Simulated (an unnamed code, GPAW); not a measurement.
# How Zr3ScN (model structure) absorbs and reflects light, part 2 of 3

Aim: the dielectric function of Zr3ScN (model structure), and the optical constants that follow from it. The cell was made here by substitution or stacking, whether or not such a phase is known. It was built so: All Al replaced by Sc and Ti replaced by Zr in the Pm-3m structure of Ti3AlN. The cell is first relaxed with the unnamed code.

GPAW 26.7.0; DFT, LDA, plane-wave PAW (GPAW data sets), scalar-relativistic, RPA, optical limit.

So far: The starting structure; Relaxation.

## (3) Ground state

First the ground state: is it a metal or has it a gap?

This step: DFT, LDA, plane-wave PAW (GPAW data sets), scalar-relativistic, ground state (GPAW 26.7.0).

Input file gs.py:

```python
from ase import Atoms
from ase.dft.bandgap import bandgap
from gpaw import GPAW, PW, FermiDirac

atoms = Atoms(['Zr', 'Zr', 'Zr', 'Sc', 'N'],
              cell=[[4.47719589, 0.00000000, 0.00000000],
                    [0.00000000, 4.47719589, 0.00000000],
                    [0.00000000, 0.00000000, 4.47719589]],
              scaled_positions=[[1.00000000, 0.50000000, 0.50000000],
                                [0.50000000, 0.50000000, 1.00000000],
                                [0.50000000, 0.00000000, 0.50000000],
                                [0.00000000, 0.00000000, 0.00000000],
                                [0.50000000, 0.50000000, 0.50000000]],
              pbc=[True, True, True])
atoms.calc = GPAW(mode=PW(450), xc='LDA', kpts={'size': (5, 5, 5), 'gamma': True},
                  occupations=FermiDirac(0.05), maxiter=150, txt='gs.txt')
print('energy (eV)', atoms.get_potential_energy())
print('Fermi level (eV)', atoms.calc.get_fermi_level())
print('valence electrons', atoms.calc.get_number_of_electrons())
print('gap (eV)', bandgap(atoms.calc, output=None)[0])
print('direct gap (eV)', bandgap(atoms.calc, direct=True, output=None)[0])
atoms.calc.write('gs.gpw')
```

The run is started by

```
$ OMP_NUM_THREADS=1 python gs.py
```

Numbers of over 12 decimals in the logs are rounded to 6 here.

The log of the run:

```text
__  _  _
 | _ |_)|_||  |
 |__||  | ||/\| - 26.7.0

Versions:
  Python: 3.12.14
  ASE:    3.29.0
  Numpy:  2.5.5
  Scipy:  1.18.1
  Libxc:  7.0.0

Input parameters:
  mode=PW(ecut=450.000000),
  kpts=MonkhorstPack(size=(5, 5, 5), gamma=True),
  maxiter=150,
  occupations=Occupations(name='fermi-dirac', width=0.05, fixmagmom=False),
  xc=XC(name='LDA')

Diagonalizing LCAO Hamiltonian
Converting LCAO to pw mode
    .----------.
   /|          |
  / |          |
 *  |          |
 |Zr|   N      |
 |  .----------.
 | /  Zr      /
 |/     Zr   /
 Sc---------*

Atoms  # Å, Bohr magnetons
|   | symbol |        x |        y |        z |    initial magnetic moments |
| 0 |     Zr | 4.477196 | 2.238598 | 2.238598 | ( 0.0000,  0.0000,  0.0000) |
| 1 |     Zr | 2.238598 | 2.238598 | 4.477196 | ( 0.0000,  0.0000,  0.0000) |
| 2 |     Zr | 2.238598 | 0.000000 | 2.238598 | ( 0.0000,  0.0000,  0.0000) |
| 3 |     Sc | 0.000000 | 0.000000 | 0.000000 | ( 0.0000,  0.0000,  0.0000) |
| 4 |      N | 2.238598 | 2.238598 | 2.238598 | ( 0.0000,  0.0000,  0.0000) |

Unit cell  # Å
| periodic |        x |        y |        z |  lengths |    angles |
|      yes | 4.477196 | 0.000000 | 0.000000 | 4.477196 | 90.000000 |
|      yes | 0.000000 | 4.477196 | 0.000000 | 4.477196 | 90.000000 |
|      yes | 0.000000 | 0.000000 | 4.477196 | 4.477196 | 90.000000 |

Number of symmetries: 48
Symmetry operations  # r_c * U_cc + t_c -> r_c
|    | kind |            matrix            |
|  0 |  E   |  1, 0, 0,  0, 1, 0,  0, 0, 1 |
|  1 |  σ   |  1, 0, 0,  0, 1, 0,  0, 0,-1 |
|  2 |  σ   |  1, 0, 0,  0, 0, 1,  0, 1, 0 |
|  3 |  C4  |  1, 0, 0,  0, 0, 1,  0,-1, 0 |
|  4 |  C4  |  1, 0, 0,  0, 0,-1,  0, 1, 0 |
|  5 |  σ   |  1, 0, 0,  0, 0,-1,  0,-1, 0 |
|  6 |  σ   |  1, 0, 0,  0,-1, 0,  0, 0, 1 |
|  7 |  C2  |  1, 0, 0,  0,-1, 0,  0, 0,-1 |
|  8 |  σ   |  0, 1, 0,  1, 0, 0,  0, 0, 1 |
|  9 |  C2  |  0, 1, 0,  1, 0, 0,  0, 0,-1 |
| 10 |  C3  |  0, 1, 0,  0, 0, 1,  1, 0, 0 |
| 11 |  S6  |  0, 1, 0,  0, 0, 1, -1, 0, 0 |
| 12 |  S6  |  0, 1, 0,  0, 0,-1,  1, 0, 0 |
| 13 |  C3  |  0, 1, 0,  0, 0,-1, -1, 0, 0 |
| 14 |  C4  |  0, 1, 0, -1, 0, 0,  0, 0, 1 |
| 15 |  S4  |  0, 1, 0, -1, 0, 0,  0, 0,-1 |
| 16 |  C3  |  0, 0, 1,  1, 0, 0,  0, 1, 0 |
| 17 |  S6  |  0, 0, 1,  1, 0, 0,  0,-1, 0 |
| 18 |  σ   |  0, 0, 1,  0, 1, 0,  1, 0, 0 |
| 19 |  C4  |  0, 0, 1,  0, 1, 0, -1, 0, 0 |
| 20 |  C2  |  0, 0, 1,  0,-1, 0,  1, 0, 0 |
| 21 |  S4  |  0, 0, 1,  0,-1, 0, -1, 0, 0 |
| 22 |  S6  |  0, 0, 1, -1, 0, 0,  0, 1, 0 |
| 23 |  C3  |  0, 0, 1, -1, 0, 0,  0,-1, 0 |
| 24 |  S6  |  0, 0,-1,  1, 0, 0,  0, 1, 0 |
| 25 |  C3  |  0, 0,-1,  1, 0, 0,  0,-1, 0 |
| 26 |  C4  |  0, 0,-1,  0, 1, 0,  1, 0, 0 |
| 27 |  σ   |  0, 0,-1,  0, 1, 0, -1, 0, 0 |
| 28 |  S4  |  0, 0,-1,  0,-1, 0,  1, 0, 0 |
| 29 |  C2  |  0, 0,-1,  0,-1, 0, -1, 0, 0 |
| 30 |  C3  |  0, 0,-1, -1, 0, 0,  0, 1, 0 |
| 31 |  S6  |  0, 0,-1, -1, 0, 0,  0,-1, 0 |
| 32 |  C4  |  0,-1, 0,  1, 0, 0,  0, 0, 1 |
| 33 |  S4  |  0,-1, 0,  1, 0, 0,  0, 0,-1 |
| 34 |  S6  |  0,-1, 0,  0, 0, 1,  1, 0, 0 |
| 35 |  C3  |  0,-1, 0,  0, 0, 1, -1, 0, 0 |
| 36 |  C3  |  0,-1, 0,  0, 0,-1,  1, 0, 0 |
| 37 |  S6  |  0,-1, 0,  0, 0,-1, -1, 0, 0 |
| 38 |  σ   |  0,-1, 0, -1, 0, 0,  0, 0, 1 |
| 39 |  C2  |  0,-1, 0, -1, 0, 0,  0, 0,-1 |
| 40 |  σ   | -1, 0, 0,  0, 1, 0,  0, 0, 1 |
| 41 |  C2  | -1, 0, 0,  0, 1, 0,  0, 0,-1 |
| 42 |  C2  | -1, 0, 0,  0, 0, 1,  0, 1, 0 |
| 43 |  S4  | -1, 0, 0,  0, 0, 1,  0,-1, 0 |
| 44 |  S4  | -1, 0, 0,  0, 0,-1,  0, 1, 0 |
| 45 |  C2  | -1, 0, 0,  0, 0,-1,  0,-1, 0 |
| 46 |  C2  | -1, 0, 0,  0,-1, 0,  0, 0, 1 |
| 47 |  i   | -1, 0, 0,  0,-1, 0,  0, 0,-1 |

BZ-sampling:
  Number of BZ points: 125
  Number of IBZ points: 10

  Monkhorst-Pack size: [5, 5, 5]
  Monkhorst-Pack shift: [0, 0, 0]

K-points  # in reciprocal-cell coordinates
|   |                                coordinates |     weight |
| 0 | (  0.00000000,   0.00000000,   0.00000000) | 0.00800000 |
| 1 | (  0.20000000,   0.00000000,   0.00000000) | 0.04800000 |
| 2 | (  0.20000000,   0.20000000,   0.00000000) | 0.09600000 |
| 3 | (  0.20000000,   0.20000000,   0.20000000) | 0.06400000 |
| 4 | (  0.40000000,   0.00000000,   0.00000000) | 0.04800000 |
| 5 | (  0.40000000,   0.20000000,   0.00000000) | 0.19200000 |
| 6 | (  0.40000000,   0.20000000,   0.20000000) | 0.19200000 |
| 7 | (  0.40000000,   0.40000000,   0.00000000) | 0.09600000 |
| 8 | (  0.40000000,   0.40000000,   0.20000000) | 0.19200000 |
| 9 | (  0.40000000,   0.40000000,   0.40000000) | 0.06400000 |

Plane wave coefficients: 1959
Cutoff: 450.000000 eV

Spin-components: 1 (collinear spins)
Bands:           36
Projectors:      29
Spin-degeneracy: 2
Datatype:        complex128

Parallelization:
  kpt:    1
  domain: 1
  band:   1

Density:
  Valence electrons: 52.0
  Components: 1
  Grid points: [24 24 24]
  Charge: 0.0  # |e|

Potential:
  Grid points: [24 24 24]

species:
  Zr:
    name:    Zirconium
    id:
    Z:       40.0
    valence: 12
    core:    28
    charge:  0.0  # [|e|]
    compensation charges:
      type: gauss
      rc: 0.40  # [Å]
      lmax: 2
    cutoffs:
      filter: 2.39  # [Å]
      core: 1.59  # [Å]
    projectors
    | kind |    occ | energy [eV] | rcut [Å] |
    |   4s |  2.000 |     -54.491 |    1.323 |
    |   5s |  2.000 |      -4.587 |    1.323 |
    |   4p |  6.000 |     -32.510 |    1.334 |
    |   5p |  0.000 |      -1.548 |    1.334 |
    |   4d |  2.000 |      -3.736 |    1.244 |
    |    d |        |      23.475 |    1.244 |

    Using partial waves for Zr as LCAO basis

  Sc:
    name:    Scandium
    id:
    Z:       21.0
    valence: 11
    core:    10
    charge:  0.0  # [|e|]
    compensation charges:
      type: gauss
      rc: 0.39  # [Å]
      lmax: 2
    cutoffs:
      filter: 2.14  # [Å]
      core: 1.08  # [Å]
    projectors
    | kind |    occ | energy [eV] | rcut [Å] |
    |   3s |  2.000 |     -54.706 |    1.228 |
    |   4s |  2.000 |      -4.292 |    1.228 |
    |   3p |  6.000 |     -33.568 |    1.281 |
    |   4p |  0.000 |      -1.520 |    1.281 |
    |   3d |  1.000 |      -3.425 |    1.196 |
    |    d |        |      23.786 |    1.196 |

    Using partial waves for Sc as LCAO basis

  N:
    name:    Nitrogen
    id:
    Z:       7.0
    valence: 5
    core:    2
    charge:  0.0  # [|e|]
    compensation charges:
      type: gauss
      rc: 0.18  # [Å]
      lmax: 2
    cutoffs:
      filter: 1.11  # [Å]
      core: 0.96  # [Å]
    projectors
    | kind |    occ | energy [eV] | rcut [Å] |
    |   2s |  2.000 |     -18.420 |    0.603 |
    |   2p |  3.000 |      -7.237 |    0.529 |
    |    s |        |       8.791 |    0.603 |
    |    p |        |      19.974 |    0.529 |
    |    d |        |       0.000 |    0.577 |

    Using partial waves for N as LCAO basis

Reference energy: -315572.190743  # eV

eigensolver:
  PPCG
  Converge bands: occupied
  niter=2

density mixing:
  MSR1-Mixer
  Pratt-step length: 0.05
  Maximum mixing coefficient: 0.75
  Old densities: 10
  SVD Regularization: 0.005
  Good broyden scale: 1.0
  Trust region scale: 1.0
  Backstep threshold: 4.0
  History deletion threshold: 6.0
  Fourier metric: weight=20.0, sigma=0.015

occupation numbers:
  Fermi-Dirac:
    width: 0.0500  # eV

poisson solver:
  ecut: 3600.000000  # eV

xc functional:
  name: None

convergence criteria:
- Maximum [total energy] change in last 3 cyles: 0.0005 eV / valence electron
- Maximum integral of absolute [dens]ity change: 0.0001 electrons / valence electron
- Maximum integral of absolute [eigenst]ate change: 4e-08 eV^2 / valence electron
maximum number of iterations: 150

SCF iterations
|iter     |      energy | eigst |  dens |
|iter:   1||  -44.077436 | +0.30 |       |
|iter:   2||  -43.424873 | -0.95 | -1.23 |
|iter:   3||  -41.973850 | -0.47 | -1.29 |
|iter:   4||  -41.959858 | -1.72 | -1.73 |
|iter:   5||  -41.950127c| -2.38 | -1.97 |
|iter:   6||  -41.949822c| -2.83 | -2.14 |
|iter:   7||  -41.950304c| -3.80 | -2.67 |
|iter:   8||  -41.950292c| -5.05 | -3.40 |
|iter:   9||  -41.950293c| -6.31 | -4.29c|
|iter:  10||  -41.950294c| -7.23 | -4.79c|
|iter:  11||  -41.950294c| -7.62c| -5.42c|

Converged in 11 steps
Energy contributions relative to reference atoms: (reference = -315572.190743)

Energy contributions:
  Kinetic:          20.626980
  Coulomb:         -19.803194
  Zero:              0.988641
  External:          0.000000
  Xc:              -43.736367
  Entropy:          -0.052710
  Spinorbit:         0.000000
  ----------------------------
  Free energy:     -41.976649
  Extrapolated:    -41.950294

dipole moment: (-28.386216, -28.386216, -28.386216)  # |e|*Ang

Fermi level: 9.430
Eigenvalues  # (at kpt = [0.000, 0.000, 0.000])
| band index |      eig [eV] | occ [0-2] |
|          0 |       -39.041 |     2.000 |
|        ... |               |           |
|         18 |         6.797 |     2.000 |
|         19 |         6.797 |     2.000 |
|         20 |         6.797 |     2.000 |
|         21 |         6.843 |     2.000 |
|         22 |         6.843 |     2.000 |
|         23 |         7.324 |     2.000 |
|         24 |         7.324 |     2.000 |
|         25 |         7.324 |     2.000 |
|         26 |        10.570 |     0.000 |
|         27 |        10.570 |     0.000 |
|         28 |        10.570 |     0.000 |
|         29 |        12.644 |     0.000 |
|         30 |        12.644 |     0.000 |
|         31 |        13.513 |     0.000 |
|         32 |        13.513 |     0.000 |
|         33 |        13.513 |     0.000 |
|        ... |               |           |
|         35 |        14.075 |     0.000 |

No gap
No difference between direct/indirect transitions

--- standard output ---
energy (eV) -41.950294
Fermi level (eV) 9.430200
valence electrons 52.0
gap (eV) 0.0
direct gap (eV) 0.0
```

This step gave:

```
energy       : -41.95 eV
Fermi energy : 9.430 eV
electrons    : 52
```

There are states at the Fermi level within the smearing, so the occupations stay smeared and the carriers get a Drude term.

## (4) Bands for the response

At the fixed density, many empty bands are solved on the mesh of the response, since the spectrum sums over them.

This step: DFT, LDA, plane-wave PAW (GPAW data sets), scalar-relativistic, bands at fixed density (GPAW 26.7.0).

Input file nscf.py:

```python
from ase.dft.bandgap import bandgap
from gpaw import GPAW, FermiDirac

calc = GPAW('gs.gpw').fixed_density(kpts={'size': (8, 8, 8), 'gamma': True}, nbands=63, convergence={'bands': 57},
                                    occupations=FermiDirac(0.05), txt='nscf.txt')
print('gap (eV)', bandgap(calc, output=None)[0])
print('direct gap (eV)', bandgap(calc, direct=True, output=None)[0])
print('top band over the Fermi level (eV)', min(calc.get_eigenvalues(kpt=k)[56] for k in range(len(calc.get_ibz_k_points()))) - calc.get_fermi_level())
calc.write('full.gpw', mode='all')
```

The run is started by

```
$ OMP_NUM_THREADS=1 python nscf.py
```

The log of the run:

```text
Diagonalizing LCAO Hamiltonian
Converting LCAO to pw mode
convergence criteria:
- Maximum integral of absolute [eigenst]ate change: 4e-08 eV^2 / valence electron
maximum number of iterations: 150

SCF iterations
|iter     |      energy | eigst |  dens |
|iter:   1||             | +2.23 |       |
|iter:   2||             | +1.62 |       |
|iter:   3||             | +1.09 |       |
|iter:   4||             | +0.10 |       |
|iter:   5||             | -0.58 |       |
|iter:   6||             | -1.52 |       |
|iter:   7||             | -2.24 |       |
|iter:   8||             | -3.14 |       |
|iter:   9||             | -3.91 |       |
|iter:  10||             | -4.73 |       |
|iter:  11||             | -5.35 |       |
|iter:  12||             | -5.90 |       |
|iter:  13||             | -6.29 |       |
|iter:  14||             | -6.59 |       |
|iter:  15||             | -6.75 |       |
|iter:  16||             | -6.90 |       |
|iter:  17||             | -7.05 |       |
|iter:  18||             | -7.19 |       |
|iter:  19||             | -7.36 |       |
|iter:  20||             | -7.52c|       |
SCF steps: 20
  __  _  _
 | _ |_)|_||  |
 |__||  | ||/\| - 26.7.0

Versions:
  Python: 3.12.14
  ASE:    3.29.0
  Numpy:  2.5.5
  Scipy:  1.18.1
  Libxc:  7.0.0

Input parameters:
  mode=PW(ecut=450.000000),
  convergence={'bands': 57},
  gpts=array([24, 24, 24]),
  kpts=MonkhorstPack(size=(8, 8, 8), gamma=True),
  maxiter=150,
  nbands=63,
  occupations=Occupations(name='fermi-dirac', width=0.05, fixmagmom=False),
  parallel={},
  xc=XC(name='LDA')

--- standard output ---
gap (eV) 0.0
direct gap (eV) 0.0
top band over the Fermi level (eV) 15.732568
```

[end of part 2 of 3]

[Machine, clock and banner lines and Python warnings are left out of the logs.]

[Logs are printed without paths, hosts, clocks, repeated set-up lines and the standing remarks that a program may print on its own settings, such as how far it seeks lower states.]

[Hosts, paths, dates, database ids (printed as entryN), source tags and the programs' standing remarks are cut or masked in the printed files.]
